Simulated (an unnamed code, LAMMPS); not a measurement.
# Site preference of Al in place of Hf in amorphous 88HfO2-12Y2O3 (mol %) (81 atoms), part 4 of 4

Aim: make Al in place of Hf at several sites of amorphous 88HfO2-12Y2O3 (mol %) (81 atoms), relax each, and compare their energies.

unnamed code; Kohn-Sham DFT, PBE, PAW (set soft_2), plane waves.

The cell: 22 Hf, 6 Y and 53 O. The quench rate of 50 K/ps far exceeds what a furnace or splat quench reaches. The starting topology of bonds comes from the classical model. The Brillouin zone is sampled at Γ only, in a cell whose shortest periodic width is 10 Å. Spin–orbit coupling is left out.

So far. Step 9 (Al on a site of Hf, site Hf1): The relaxation was stopped at its limit after 16 steps, 1.39 eV below its start, with a largest force component of 0.13 eV/Å.

### 10. Al on a site of Hf, site Hf22

The site has 5 bonded neighbours (O5) at 2.06 Å on average. 

input.yaml

```yaml
crystal:
  lattice:
    - [10.4744, 0.0, 0.0]
    - [0.0, 10.4744, 0.0]
    - [0.0, 0.0, 10.4744]
  atoms:
    [... atom lines 1 to 18 left out ...]
    - { symbol: Hf, position: [0.9243, 0.98998, 0.63721] }
    - { symbol: Hf, position: [0.60406, 0.99288, 0.56298] }
    - { symbol: Hf, position: [0.73723, 0.92766, 0.22443] }
    - { symbol: Al, position: [0.04179, 0.60257, 0.84835], spin: 0.6 }
    - { symbol: "Y", position: [0.4188, 0.4604, 0.16479] }
    - { symbol: "Y", position: [0.33363, 0.41255, 0.85805] }
    - { symbol: "Y", position: [0.43213, 0.78521, 0.28373] }
    [... atom lines 26 to 81 left out ...]
magnetization:
  spin_polarized: true
kpoints:
  mp_grid: { grid: [1, 1, 1] }
hamiltonian:
  xc: pbe
scf:
  occupations: { method: fermi_dirac, width: 0.025 }
  lower_state_search: "off"
output:
  forces: true
  eigenvalues: true
relax:
  f_tol: 0.05
  max_steps: 90
```

Started as:

```bash
$ dft run input.yaml --threads 4 --pin off --max-ram 8192MiB --backend cpu --events-out ev --progress --plain --runs-dir out
```

Numbers of over 12 decimals in the logs are rounded to 6 here.

Output:

```text
[...]
Pseudopotentials: kind: paw
Pseudopotential: Hf, paw, valence charge 26, recommended cutoff 420 eV (normal), Hf.paw
Pseudopotential: Al, paw, valence charge 3, recommended cutoff 420 eV (normal), Al.paw
Pseudopotential: Y, paw, valence charge 11, recommended cutoff 420 eV (normal), Y.paw
Pseudopotential: O, paw, valence charge 6, recommended cutoff 420 eV (normal), O.paw
[... 5 lines on functional and potentials left out ...]
Crystal: 81 atoms, lattice volume = 1149.178 Å³
Basis set: ecut = 420 eV, 22575 PW (Γ), exchange–correlation on 144×144×144 points (8 copies of the dense FFT grid, shifted against one another)
Bands: 562, of which v1, the nominal top of the filled ones, is band 467 counted from 1 (466 counted from 0)
Symmetry: 1 space group operations
Space group: P1 (ITA 1), of the structure as read, at distance tolerance 1.0e-4 Å
Magnetic group: BNS 1.1 (UNI 1), of the structure as read, at distance tolerance 1.0e-4 Å
k-points: 1
[... 9 lines on functional and potentials left out ...]
Initial density: superposition of atomic densities (chi_scale 0.1, normalization cell, long waves kept (reshape's long-wave potential 0.65 eV rms))
Starting moments: Σ|m| = 3.6 μB on 6 of 81 sites
Initial wavefunctions: pseudopotential atomic-orbital guess
[...]
SCF iter   1: F=—  HF=-384014.884219 eV  |F-HF|=—  |Δ(HF+E_count)|=         —  Δρ=4.62e-2 (↑4.62e-2 ↓4.37e-2)  dr2=1.32e2  dr2_m=7.54e-1  M=1.000 μB ∫|m|=2.183 μB  β_m=0.30  ethr=3.10e-3  ⟨swp⟩=6.0  Hψ=3508  notcnv=0  defer=115
preconditioner: auto → Resta (q_TF=auto, 2.635 Å⁻¹)  ε∞=5.1  [insulator: Δε(μ)=0.152 eV  Ē_g=14.845 eV  σ=0.025 eV  W_gap=0.91  n_scr=364 (ndim 8)  ℏωp=30.1 eV  f_vac=0.049  D(μ)=3.65/eV (n_scr^D=6)  ε∞_Penn≈5.1]
spin=Collinear: Resta preconditioning applied to the charge; magnetization (m = ρ↑ − ρ↓) channel mixes plain (no charge-response kernel on spin).
SCF iter   2: F=—  HF=-383995.405656 eV  |F-HF|=—  |Δ(HF+E_count)|=    1.95e1  Δρ=2.89e-2 (↑2.54e-2 ↓2.89e-2)  dr2=4.18e1  dr2_m=7.55e-1  M=1.000 μB ∫|m|=1.540 μB  β_m=0.30  ethr=3.10e-3  ⟨swp⟩=2.0  Hψ=1937  notcnv=0  defer=174
SCF iter   3: F=—  HF=-383988.285636 eV  |F-HF|=—  |Δ(HF+E_count)|=    7.12e0  Δρ=2.20e-2 (↑1.59e-2 ↓2.20e-2)  dr2=2.03e1  dr2_m=6.08e-1  M=1.000 μB ∫|m|=1.455 μB  β_m=0.30  ethr=3.10e-3  ⟨swp⟩=2.0  Hψ=1920  notcnv=0  defer=178
[...]
SCF iter   7: F=—  HF=-383984.683122 eV  |F-HF|=—  |Δ(HF+E_count)|=   1.94e-1  Δρ=6.00e-3 (↑3.21e-3 ↓6.00e-3)  dr2=8.36e-1  dr2_m=9.46e-2  M=0.998 μB ∫|m|=1.231 μB  β_m=0.30  ethr=9.38e-5  ⟨swp⟩=4.0  Hψ=1459  notcnv=0  defer=178
Mixer restart at iter 7: flushing history
[...]
SCF iter  22: F=-383984.765815 eV  HF=-383984.765815 eV  |F-HF|=6.52e-9  |Δ(HF+E_count)|=   1.41e-6  Δρ=5.65e-6 (↑2.74e-6 ↓5.65e-6)  dr2=7.02e-7  dr2_m=6.94e-8  M=0.996 μB ∫|m|=1.145 μB  ethr=8.40e-10  ⟨swp⟩=2.0  Hψ=3534  notcnv=0
SCF 1 converged in 22 iterations: F = -383984.765815 eV  dr2 = 7.02e-7
[...]
relax step   1: F+E_penalty+E_count = -383984.76581454 eV  Δ(F+E_penalty+E_count) = +0.000e0 eV  max|allowed force component| = 1.485e0 eV/Å  Δτ_max = 0.0000 Å  (22 SCF iters, dr2 threshold 6.25e-5 eV, accepted)
[...]
relax step   2: F+E_penalty+E_count = -383985.25453644 eV  Δ(F+E_penalty+E_count) = -4.887e-1 eV  max|allowed force component| = 7.212e-1 eV/Å  Δτ_max = 0.1277 Å  (15 SCF iters, dr2 threshold 1.00e-4 eV, accepted)
[...]
relax step   5: F+E_penalty+E_count = -383985.64816431 eV  Δ(F+E_penalty+E_count) = -7.793e-2 eV  max|allowed force component| = 3.528e-1 eV/Å  Δτ_max = 0.0348 Å  (11 SCF iters, dr2 threshold 7.36e-5 eV, accepted)
[...]
relax step   8: F+E_penalty+E_count = -383985.75693962 eV  Δ(F+E_penalty+E_count) = -2.132e-2 eV  max|allowed force component| = 8.495e-2 eV/Å  Δτ_max = 0.1159 Å  (14 SCF iters, accepted)
[...]
spin=Collinear: Resta preconditioning applied to the charge; magnetization (m = ρ↑ − ρ↓) channel mixes plain (no charge-response kernel on spin).
[...]
Step cancelled. What follows is not a result of the run: it is the report of the last solve that finished, which converged after 14 SCF iterations.
Magnetization: 0.9903 μB (466.9951 up, 466.0049 down)
Absolute magnetization: 1.1304 μB (∫|ρ↑−ρ↓|, with the PAW one-centre terms)
Spin contamination: 0.0071 ħ² per cell (⟨S²⟩ above its minimum at these occupations)
Per-site moments (μB) at R_I (Å): [(-7.751414666060458e-5, 0.829236), (2.0029702917148872e-5, 0.825643), (-0.000507223, 0.825015), (-2.83857112037328e-5, 0.838726), (-0.000317137, 0.837400), [...]
Free energy (F): -383985.756940 eV
Harris-Foulkes:  -383985.756940 eV  (|F-HF|=1.76e-8)
Internal energy: -383985.736356 eV  (E = F + TS)
E sigma→0 (E₀):  -383985.746648 eV
Entropy (-TS):   -0.020583 eV (-0.254 meV/atom)
Fermi energy:    10.022269 eV
--- Per-component energies (eV) ---
[...]
Σ components = -383985.756940   (vs F -383985.756940, Δ=0.00e0)
--- Forces (eV/Å), atoms counted from 1 ---
  atom   1  Hf    -0.01805895     0.02362010    -0.00622537
  atom   2  Hf    -0.00687339    -0.00665417     0.05674279
  atom   3  Hf    -0.01124948     0.02561022     0.03626003
  atom   4  Hf     0.00141123     0.04444941    -0.02958032
[...]
atom  81  O     -0.00042445     0.01536943     0.00157517
  max |Σ_I F_I| component: 1.65e-4 eV/Å
--- Band table (eV) ---
  k-point 0 ↑: bands = ["-51.2218", "-51.1457", "-51.0081", "-50.9859", [... 546 levels ...], "16.8815", "16.9684", "17.0082", "17.0358", "17.0487", "17.1407", "17.1480", "17.2009", "17.2299", "17.3271", "17.3638", "17.3816"]
  k-point 0 ↓: bands = ["-51.2222", "-51.1462", "-51.0081", "-50.9859", [... 546 levels ...], "16.8862", "16.9763", "17.0135", "17.0395", "17.0603", "17.1441", "17.1510", "17.2087", "17.2372", "17.3289", "17.3709", "17.3862"]
End of that report.
Error: SIGTERM received: cancelled by the caller after 9 completed SCF iterations
```

It took 8.6 min on 4 threads of Arm Neoverse V2, shared host; peak memory 3.3 GiB.

The relaxation was stopped at its limit after 8 steps, 0.991 eV below its start, with a largest force component of 0.085 eV/Å.

The surroundings of the Al atom, after relaxation, nearest first, numbered as they follow in the input and with coordinates relative to it.

```csv
atom,x,y,z,distance (Å),bonds
Al22,0.00,0.00,0.00,0.00,5
O68,-1.84,0.12,-0.04,1.84,3
O35,1.40,0.94,-0.82,1.87,3
O33,-0.27,-1.38,-1.25,1.88,3
O41,0.61,-1.24,1.30,1.90,4
O63,0.20,1.45,1.46,2.07,4
Hf9,-2.26,-1.39,-1.90,3.27,7
O45,2.80,-0.21,1.79,3.33,4
Y26,2.44,2.18,0.77,3.36,7
Y27,1.01,0.30,3.30,3.46,8
```

The column of bonds counts only the pairs O-Hf within 2.82 Å, O-Y within 3.00 Å, O-Al within 2.48 Å; other neighbours, such as metal atoms beside each other in a compound, aren't counted, and periodic images can show an atom twice.

The largest move is 0.45 Å, by Y26.

### 11. The sites compared

All these cells hold the same atoms, so their energies can be compared with no chemical potential.

```csv
site,neighbours,mean distance (Å),atoms within 6 Å,energy over the best site (eV),before relaxation (eV),gain on relaxing (eV),moment (μB)
Hf22 *,O5,2.06,63,0.00,0.00,0.99,-
Hf21,O4,2.01,64,0.03,0.31,1.27,1.0
Hf1 *,O6,2.16,62,0.23,0.63,1.39,-
Hf4,O6,2.11,63,0.32,0.10,0.77,1.0
Hf18 *,O6,2.14,61,0.41,0.43,1.01,-
Hf5,O7,2.25,65,0.86,0.93,1.06,1.0
```

* The relaxation didn't finish, so this cell's energy would fall further, and differences against it can move either way. Neighbours are those of the relaxed host within 2.82 Å (O-Hf); other pairs aren't counted.

### 12. What came out

The cheapest site is Hf22 (5 neighbours, O5, relaxation unfinished); the dearest, Hf5 (7 neighbours, O7), costs 0.86 eV more. By coordination the energies over the best site are 0.03 eV with 4 neighbours, 0.00 eV with 5 neighbours, 0.23 to 0.41 eV with 6 neighbours and 0.86 eV with 7 neighbours. Relaxation gains 0.77 to 1.4 eV and leaves the best site the same.

**Limits.** Defects are neutral and interact with their images. The reference ran with fermi-dirac smearing of 0.025 eV, but 6 of the 6 defect cells with fermi-dirac smearing of 0.025 eV, spin polarised. In a disordered cell the relaxation can also rearrange atoms far from the site. In the spin-polarised runs the search for a state of lower energy was switched off. Only 6 of the 22 Hf sites were tried; unless symmetry makes the others alike to these, a cheaper one may exist. A local or semilocal functional tends to spread out the unpaired spin of such defects. The stress is far from hydrostatic: its diagonal is -5.8, -8.0, -4.6 GPa, compression counted positive. The pressure of -6.1 GPa shows the cell to be stretched for this functional.

The DFT runs together took 88 min of wall time.

[Logs are printed without paths, hosts, clocks, repeated set-up lines and the standing remarks that a program may print on its own settings, such as how far it seeks lower states.]

[Hosts, paths, dates, database ids (printed as entryN), source tags and the programs' standing remarks are cut or masked in the printed files.]
